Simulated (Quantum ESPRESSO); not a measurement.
# How GaN (F-43m) screens a charge (Quantum ESPRESSO)

Aim: the relaxed cell of GaN (F-43m) and its electronic and static dielectric tensors, which screen a charged defect from its periodic copies.

Main program and level: Quantum ESPRESSO 7.5; Quantum ESPRESSO plane-wave DFT, PBEsol, GBRV 1.5 PBEsol potentials.

### 1. The starting structure

It takes space group F-43m (No. 216, cubic). The conventional cell has a = 4.500 Å, b = 4.500 Å, c = 4.500 Å, α = 90.00°, β = 90.00°, γ = 90.00°. Nearest to Ga lie 4 N at 1.95 Å. N has 4 Ga at 1.95 Å nearest. Farther neighbours and most contacts between anions are not listed.

### 2. Relaxing cell and atoms

Linear response needs a structure at rest, so cell and atoms are relaxed first, and a last SCF run takes the basis of the final cell.

Contents of pw.in:

```
&CONTROL
  calculation = 'vc-relax'
  prefix = 'pwscf'
  outdir = './tmp'
  pseudo_dir = './pseudo'
  tprnfor = .true.
  tstress = .true.
  disk_io = 'low'
  nstep = 70
  forc_conv_thr = 0.00019
  etot_conv_thr = 0.0001
/
&SYSTEM
  ibrav = 0
  A = 3.18198052
  nat = 2
  ntyp = 2
  ecutwfc = 40
  ecutrho = 324
  nbnd = 16
  occupations = 'fixed'
/
&ELECTRONS
  conv_thr = 2d-09
  electron_maxstep = 100
  mixing_beta = 0.5
/
&IONS
  ion_dynamics = 'bfgs'
/
&CELL
  press_conv_thr = 0.3
/
ATOMIC_SPECIES
Ga    69.7230 ga_pbesol_v1.4.uspp.F.UPF
N     14.0070 n_pbesol_v1.2.uspp.F.UPF
CELL_PARAMETERS alat
   0.0000000000    0.7071067802    0.7071067802
   0.7071067802    0.0000000000    0.7071067802
   0.7071067802    0.7071067802    0.0000000000
ATOMIC_POSITIONS alat
Ga     0.0000000000    0.0000000000    0.0000000000
N      0.3535533901    0.3535533901    0.3535533901
K_POINTS automatic
10 10 10 0 0 0
```

Started as:

```sh
$ OMP_NUM_THREADS=1 mpirun -n 4 pw.x -nk 4 -in pw.in > pw.out
```

Output:

```text
[shortened: banners, details of potentials and solvers, and blank lines are left out]
     Message from routine setup:
     using ibrav=0 with symmetry is DISCOURAGED, use correct ibrav instead
     K-points division:     npool     =       4
     G-vector sticks info
     bravais-lattice index     =            0
     lattice parameter (alat)  =       6.0131  a.u.
     unit-cell volume          =     153.7355 (a.u.)^3
     number of atoms/cell      =            2
     number of atomic types    =            2
     number of electrons       =        24.00
     number of Kohn-Sham states=           16
     kinetic-energy cutoff     =      40.0000  Ry
     charge density cutoff     =     324.0000  Ry
     scf convergence threshold =      2.0E-09
     mixing beta               =       0.5000
     number of iterations used =            8  plain     mixing
     energy convergence thresh.=      1.0E-04
     force convergence thresh. =      1.9E-04
     press convergence thresh. =      3.0E-01
     Exchange-correlation= SLA  PW   PSX  PSC
                           (   1   4  10   8   0   0   0)
     nstep                     =           70
     crystal axes: (cart. coord. in units of alat)
               a(1) = (   0.000000   0.707107   0.707107 )
               a(2) = (   0.707107   0.000000   0.707107 )
               a(3) = (   0.707107   0.707107   0.000000 )
     PseudoPot. # 1 for Ga read from file:
     ga_pbesol_v1.4.uspp.F.UPF
     Pseudo is Ultrasoft + core correction, Zval = 19.0
[...]
PseudoPot. # 2 for N  read from file:
     n_pbesol_v1.2.uspp.F.UPF
     Pseudo is Ultrasoft + core correction, Zval =  5.0
     atomic species   valence    mass     pseudopotential
     Ga               19.00    69.72300     Ga( 1.00)
     N                 5.00    14.00700     N ( 1.00)
     24 Sym. Ops. (no inversion) found
     site n.     atom                  positions (alat units)
         1        Ga     tau(   1) = (   0.0000000   0.0000000   0.0000000  )
         2        N      tau(   2) = (   0.3535534   0.3535534   0.3535534  )
     number of k points=    47
                       cart. coord. in units 2pi/alat
        k(    1) = (   0.0000000   0.0000000   0.0000000), wk =   0.0020000
        k(    2) = (   0.0707107   0.0707107  -0.0707107), wk =   0.0160000
[...]
Dense  grid:    15089 G-vectors     FFT dimensions: (  36,  36,  36)
     Smooth grid:     5209 G-vectors     FFT dimensions: (  25,  25,  25)
     starting charge      23.0000, renormalised to      24.0000
     Self-consistent Calculation
     iteration #  1     ecut=    40.00 Ry     beta= 0.50
     total energy              =    -432.59849134 Ry
     estimated scf accuracy    <       5.49425266 Ry
     iteration #  2     ecut=    40.00 Ry     beta= 0.50
[...]
total energy              =    -435.16717379 Ry
     estimated scf accuracy    <       0.00000032 Ry
     iteration #  9     ecut=    40.00 Ry     beta= 0.50
[...]
k = 0.0000 0.0000 0.0000 (   645 PWs)   bands (ev):
   -81.7161 -81.7161 -81.7161  -5.1968  -2.6409  -2.6409  -2.6409  -2.3091
    -2.3091  10.7726  10.7726  10.7726  12.4863  21.0133  21.0133  21.0133
          k = 0.0707 0.0707-0.0707 (   649 PWs)   bands (ev):
   -81.7167 -81.7161 -81.7161  -5.0823  -2.6269  -2.6269  -2.6038  -2.3104
    -2.3104   9.6658  10.6638  10.6638  13.3432  20.5055  21.1799  21.1799
     [... the bands of further k-points are left out ...]
     highest occupied, lowest unoccupied level (ev):    10.7726   12.4863
!    total energy              =    -435.16717386 Ry
     estimated scf accuracy    <          1.4E-09 Ry
[...]
convergence has been achieved in   9 iterations
     Forces acting on atoms (cartesian axes, Ry/au):
     atom    1 type  1   force =     0.00000000    0.00000000    0.00000000
     atom    2 type  2   force =    -0.00000000    0.00000000   -0.00000000
     Total force =     0.000000     Total SCF correction =     0.000000
          total   stress  (Ry/bohr**3)                   (kbar)     P=       -5.15
  -0.00003504  -0.00000000  -0.00000000           -5.15       -0.00       -0.00
  -0.00000000  -0.00003504   0.00000000           -0.00       -5.15        0.00
[...]
number of scf cycles    =   1
     number of bfgs steps    =   0
     enthalpy           new  =    -435.1671738566 Ry
     new trust radius        =       0.0021720994 bohr
[...]
new unit-cell volume =    153.33187 a.u.^3 (    22.72144 Ang^3 )
[...]
CELL_PARAMETERS (alat=  6.01307172)
  -0.000000000   0.706487414   0.706487414
   0.706487414  -0.000000000   0.706487414
[...]
ATOMIC_POSITIONS (alat)
Ga               0.0000000000        0.0000000000        0.0000000000
N                0.3532437069        0.3532437069        0.3532437069
[...]
Self-consistent Calculation
[...]
k = 0.0000 0.0000 0.0000 (   645 PWs)   bands (ev):
[...]
k = 0.0708 0.0708-0.0708 (   649 PWs)   bands (ev):
[...]
[... the bands of further k-points are left out ...]
     highest occupied, lowest unoccupied level (ev):    10.8233   12.5564
!    total energy              =    -435.16718350 Ry
[...]
convergence has been achieved in   4 iterations
     Forces acting on atoms (cartesian axes, Ry/au):
[...]
Total force =     0.000000     Total SCF correction =     0.000000
          total   stress  (Ry/bohr**3)                   (kbar)     P=       -0.10
[...]
bfgs converged in   3 scf cycles and   2 bfgs steps
[...]
End of BFGS Geometry Optimization
     Final enthalpy           =    -435.1671834975 Ry
[...]
new unit-cell volume =    153.26488 a.u.^3 (    22.71151 Ang^3 )
[...]
CELL_PARAMETERS (alat=  6.01307172)
[...]
ATOMIC_POSITIONS (alat)
[...]
Self-consistent Calculation
[...]
End of self-consistent calculation
          k = 0.0000 0.0000 0.0000 (   645 PWs)   bands (ev):
   -81.6643 -81.6643 -81.6643  -5.1728  -2.5933  -2.5933  -2.5933  -2.2582
    -2.2582  10.8233  10.8233  10.8233  12.5564  21.0830  21.0830  21.0830
          k = 0.0708 0.0708-0.0708 (   646 PWs)   bands (ev):
   -81.6647 -81.6642 -81.6642  -5.0577  -2.5791  -2.5791  -2.5563  -2.2596
    -2.2596   9.7178  10.7142  10.7142  13.4109  20.5752  21.2502  21.2502
     [... the bands of further k-points are left out ...]
     highest occupied, lowest unoccupied level (ev):    10.8233   12.5564
!    total energy              =    -435.16715819 Ry
[...]
The total energy is the sum of the following terms:
     one-electron contribution =    -336.17098235 Ry
     hartree contribution      =     180.74327339 Ry
     xc contribution           =     -53.47621794 Ry
     ewald contribution        =    -226.26323129 Ry
     convergence has been achieved in  11 iterations
     Forces acting on atoms (cartesian axes, Ry/au):
     atom    1 type  1   force =     0.00000000    0.00000000    0.00000000
     atom    2 type  2   force =     0.00000000   -0.00000000    0.00000000
     Total force =     0.000000     Total SCF correction =     0.000000
          total   stress  (Ry/bohr**3)                   (kbar)     P=       -0.12
  -0.00000083  -0.00000000  -0.00000000           -0.12       -0.00       -0.00
  -0.00000000  -0.00000083   0.00000000           -0.00       -0.12        0.00
[...]
JOB DONE.
```

Elapsed: 7.6 s, on 4 MPI ranks of Arm Neoverse V2, shared host; peak memory 0.27 GiB.

The volume goes from 22.78 to 22.71 Å³, a change of -0.3 %.

### 3. Response to a field and to displacements

After an SCF run on the relaxed cell, ph.x solves the response to a uniform field (electronic tensor, Born charges) and to each displacement at the zone centre; dynmat.x imposes the sum rule and adds the polar modes' share, which gives the static tensor.

Contents of pw.in:

```
&CONTROL
  calculation = 'scf'
  prefix = 'pwscf'
  outdir = './tmp'
  pseudo_dir = './pseudo'
  tprnfor = .true.
  disk_io = 'low'
/
&SYSTEM
  ibrav = 0
  A = 3.17873033
  nat = 2
  ntyp = 2
  ecutwfc = 40
  ecutrho = 324
  nbnd = 16
  occupations = 'fixed'
/
&ELECTRONS
  conv_thr = 2d-09
  electron_maxstep = 100
  mixing_beta = 0.5
/
ATOMIC_SPECIES
Ga    69.7230 ga_pbesol_v1.4.uspp.F.UPF
N     14.0070 n_pbesol_v1.2.uspp.F.UPF
CELL_PARAMETERS alat
   0.0000000000    0.7071067814    0.7071067814
   0.7071067814    0.0000000000    0.7071067814
   0.7071067814    0.7071067814    0.0000000000
ATOMIC_POSITIONS alat
Ga     0.0000000000    0.0000000000    0.0000000000
N      0.3535533907    0.3535533907    0.3535533907
K_POINTS automatic
10 10 10 0 0 0
```

Contents of ph.in:

```
dielectric tensors
&INPUTPH
  prefix = 'pwscf'
  outdir = './tmp'
  tr2_ph = 1d-15
  epsil = .true.
  trans = .true.
  fildyn = 'dyn'
  alpha_mix(1) = 0.5
/
0.0 0.0 0.0
```

Contents of dynmat.in:

```
&INPUT
  fildyn = 'dyn'
  asr = 'crystal'
  lperm = .true.
/
```

Started as:

```sh
$ OMP_NUM_THREADS=1 mpirun -n 4 pw.x -nk 4 -in pw.in > pw.out
$ OMP_NUM_THREADS=1 mpirun -n 4 ph.x -nk 4 -in ph.in > ph.out
$ OMP_NUM_THREADS=1 dynmat.x -in dynmat.in > dynmat.out
```

Output:

```text
[shortened: banners, details of potentials and solvers, and blank lines are left out]
[banner, memory and clock lines left out]
     ./tmp/pwscf.save/
     IMPORTANT: XC functional enforced from input :
     Exchange-correlation= PBESOL
                           (   1   4  10   8   0   0   0)
     Any further DFT definition will be discarded
     Please, verify this is what you really want
     G-vector sticks info
     Number and degeneracy of irreps per q-point
       N         xq(1)         xq(2)         xq(3)   N irreps
       1   0.000000000   0.000000000   0.000000000       2
        3   3
     Calculation of q =    0.0000000   0.0000000   0.0000000
     dielectric tensors
     bravais-lattice index     =            0
     lattice parameter (alat)  =       6.0069  a.u.
     unit-cell volume          =     153.2649 (a.u.)^3
     number of atoms/cell      =            2
     number of atomic types    =            2
     kinetic-energy cut-off    =      40.0000  Ry
     charge density cut-off    =     324.0000  Ry
     convergence threshold     =      1.0E-15
     beta                      =       0.5000
     number of iterations used =            4
     Exchange-correlation= PBESOL
                           (   1   4  10   8   0   0   0)
     crystal axes: (cart. coord. in units of alat)
               a(1) = (  0.0000  0.7071  0.7071 )
               a(2) = (  0.7071  0.0000  0.7071 )
               a(3) = (  0.7071  0.7071  0.0000 )
     Atoms inside the unit cell:
     site n.  atom      mass           positions (alat units)
        1  Ga     69.7230   tau(    1) = (    0.00000    0.00000    0.00000  )
        2  N      14.0070   tau(    2) = (    0.35355    0.35355    0.35355  )
     Computing dynamical matrix for
                    q = (   0.0000000   0.0000000   0.0000000 )
     25 Sym.Ops. (with q -> -q+G )
     G cutoff =  296.1354  (  15089 G-vectors)     FFT grid: ( 36, 36, 36)
     G cutoff =  146.2397  (   5209 G-vectors)  smooth grid: ( 25, 25, 25)
     number of k points=    47
                       cart. coord. in units 2pi/alat
        k(    1) = (   0.0000000   0.0000000   0.0000000), wk =   0.0020000
        k(    2) = (   0.0707107   0.0707107  -0.0707107), wk =   0.0160000
[...]
PseudoPot. # 1 for Ga read from file:
     ga_pbesol_v1.4.uspp.F.UPF
     Pseudo is Ultrasoft + core correction, Zval = 19.0
[...]
PseudoPot. # 2 for N  read from file:
     n_pbesol_v1.2.uspp.F.UPF
     Pseudo is Ultrasoft + core correction, Zval =  5.0
     Mode symmetry, T_d (-43m)  point group:
     Electric field:
     Dielectric constant
     Born effective charges as d Force / d E
     Atomic displacements:
     There are    2 irreducible representations
     Representation     1      3 modes -  To be done
     Representation     2      3 modes -  To be done
     Alpha used in Ewald sum =   2.8000
     Electric Fields Calculation
      thresh= 1.000E-02 alpha_mix =  0.500 |ddv_scf|^2 =  3.190E-08
      thresh= 1.786E-05 alpha_mix =  0.500 |ddv_scf|^2 =  4.278E-09
      thresh= 6.541E-06 alpha_mix =  0.500 |ddv_scf|^2 =  1.128E-10
      thresh= 1.062E-06 alpha_mix =  0.500 |ddv_scf|^2 =  3.387E-12
      thresh= 1.840E-07 alpha_mix =  0.500 |ddv_scf|^2 =  1.632E-14
      thresh= 1.277E-08 alpha_mix =  0.500 |ddv_scf|^2 =  1.640E-15
      thresh= 4.049E-09 alpha_mix =  0.500 |ddv_scf|^2 =  4.217E-17
     End of electric fields calculation
          Dielectric constant in cartesian axis
          (       6.014453388       0.000000000       0.000000000 )
          (       0.000000000       6.014453388       0.000000000 )
          (       0.000000000       0.000000000       6.014453388 )
          Effective charges (d Force / dE) in cartesian axis without acoustic sum rule applied (asr)
           atom    1  Ga    Mean Z*:        2.66202
      Ex  (        2.66202        0.00000        0.00000 )
      Ey  (        0.00000        2.66202        0.00000 )
      Ez  (        0.00000        0.00000        2.66202 )
           atom    2  N     Mean Z*:       -2.65977
      Ex  (       -2.65977        0.00000        0.00000 )
      Ey  (        0.00000       -2.65977        0.00000 )
      Ez  (        0.00000        0.00000       -2.65977 )
          Effective charges Sum: Mean:        0.00225
              0.00225        0.00000        0.00000
              0.00000        0.00225        0.00000
[...]
Effective charges (d Force / dE) in cartesian axis with asr applied:
           atom    1  Ga    Mean Z*:        2.66089
      E*x (        2.66089       -0.00000        0.00000 )
      E*y (       -0.00000        2.66089        0.00000 )
      E*z (        0.00000        0.00000        2.66089 )
           atom    2  N     Mean Z*:       -2.66089
      E*x (       -2.66089        0.00000       -0.00000 )
      E*y (        0.00000       -2.66089       -0.00000 )
      E*z (       -0.00000       -0.00000       -2.66089 )
     Representation #   1 modes #   1   2   3
     Self-consistent Calculation
[...]
Self-consistent Calculation
      thresh= 1.000E-02 alpha_mix =  0.500 |ddv_scf|^2 =  1.652E-05
      thresh= 4.065E-04 alpha_mix =  0.500 |ddv_scf|^2 =  1.955E-06
      thresh= 1.398E-04 alpha_mix =  0.500 |ddv_scf|^2 =  1.017E-08
      thresh= 1.008E-05 alpha_mix =  0.500 |ddv_scf|^2 =  7.353E-11
      thresh= 8.575E-07 alpha_mix =  0.500 |ddv_scf|^2 =  6.732E-12
      thresh= 2.595E-07 alpha_mix =  0.500 |ddv_scf|^2 =  3.289E-13
      thresh= 5.735E-08 alpha_mix =  0.500 |ddv_scf|^2 =  3.031E-15
      thresh= 5.505E-09 alpha_mix =  0.500 |ddv_scf|^2 =  2.086E-17
     End of self-consistent calculation
     Convergence has been achieved
     Number of q in the star =    1
     List of q in the star:
          1   0.000000000   0.000000000   0.000000000
          Dielectric constant in cartesian axis
          (       6.014453388       0.000000000       0.000000000 )
          (       0.000000000       6.014453388       0.000000000 )
          (       0.000000000       0.000000000       6.014453388 )
          Effective charges (d Force / dE) in cartesian axis without acoustic sum rule applied (asr)
           atom    1  Ga    Mean Z*:        2.66202
      Ex  (        2.66202        0.00000        0.00000 )
      Ey  (        0.00000        2.66202        0.00000 )
      Ez  (        0.00000        0.00000        2.66202 )
           atom    2  N     Mean Z*:       -2.65977
      Ex  (       -2.65977        0.00000        0.00000 )
      Ey  (        0.00000       -2.65977        0.00000 )
      Ez  (        0.00000        0.00000       -2.65977 )
          Effective charges Sum: Mean:        0.00225
              0.00225        0.00000        0.00000
              0.00000        0.00225        0.00000
[...]
Effective charges (d Force / dE) in cartesian axis with asr applied:
           atom    1  Ga    Mean Z*:        2.66089
      E*x (        2.66089       -0.00000        0.00000 )
      E*y (       -0.00000        2.66089        0.00000 )
      E*z (        0.00000        0.00000        2.66089 )
           atom    2  N     Mean Z*:       -2.66089
      E*x (       -2.66089        0.00000       -0.00000 )
      E*y (        0.00000       -2.66089       -0.00000 )
      E*z (       -0.00000       -0.00000       -2.66089 )
     Diagonalizing the dynamical matrix
     q = (    0.000000000   0.000000000   0.000000000 )
 **************************************************************************
     freq (    1) =      -0.084053 [THz] =      -2.803696 [cm-1]
     freq (    2) =      -0.084053 [THz] =      -2.803696 [cm-1]
     freq (    3) =      -0.084053 [THz] =      -2.803696 [cm-1]
     freq (    4) =      16.158902 [THz] =     539.002968 [cm-1]
     freq (    5) =      16.158902 [THz] =     539.002968 [cm-1]
     freq (    6) =      16.158902 [THz] =     539.002968 [cm-1]
 **************************************************************************
     Mode symmetry, T_d (-43m)  point group:
     freq (   1-   3) =         -2.8  [cm-1]   --> T_2  G_15 P_4   I+R
     freq (   4-   6) =        539.0  [cm-1]   --> T_2  G_15 P_4   I+R
     INITIALIZATION:
     DIELECTRIC CONSTANT AND EFFECTIVE CHARGES:
     DYNAMICAL MATRIX:
      Additional routines
```

Wall time 54 s (4 MPI ranks); peak memory 0.32 GiB.

dynmat.x ends with

```
# mode   [cm-1]    [THz]      IR
    1     -0.00   -0.0000    0.0000
    2      0.00    0.0000    0.0000
    3      0.00    0.0000    0.0000
    4    538.87   16.1548   14.0050
    5    538.87   16.1548   14.0050
    6    538.87   16.1548   14.0050

Electronic dielectric permittivity tensor (relative, adimensional)
         6.014453    0.000000    0.000000
         0.000000    6.014453    0.000000
         0.000000    0.000000    6.014453

 ... with zone-center polar mode contributions
        10.543735    0.000000   -0.000000
         0.000000   10.543735    0.000000
        -0.000000    0.000000   10.543735
```

Electronic dielectric tensor:

```
6.01 0.00 0.00
0.00 6.01 0.00
0.00 0.00 6.01
```

Static dielectric tensor:

```
10.54  0.00  0.00
 0.00 10.54  0.00
 0.00  0.00 10.54
```

Optical modes at the zone centre without the long-range field (cm⁻¹): 539, 539, 539.

### 4. Outcome

* electronic dielectric constant, mean: 6.01
* static dielectric constant, mean: 10.54
* lowest optical mode: 539 cm⁻¹
* highest optical mode without the long-range field: 539 cm⁻¹

**Reading.** The electrons alone screen by 6.01 on average and the ions raise this to 10.54, so the ions give 43 % of the static constant. All optical modes are real, so the cell is stable against zone-centre distortions; other wavevectors weren't tested. A semilocal functional tends to give too large an electronic constant, the mesh wasn't converged for it, and all is harmonic and at 0 K.

[Logs are printed without paths, hosts, clocks, repeated set-up lines and the standing remarks that a program may print on its own settings, such as how far it seeks lower states.]

[Hosts, paths, dates, database ids (printed as entryN), source tags and the programs' standing remarks are cut or masked in the printed files.]
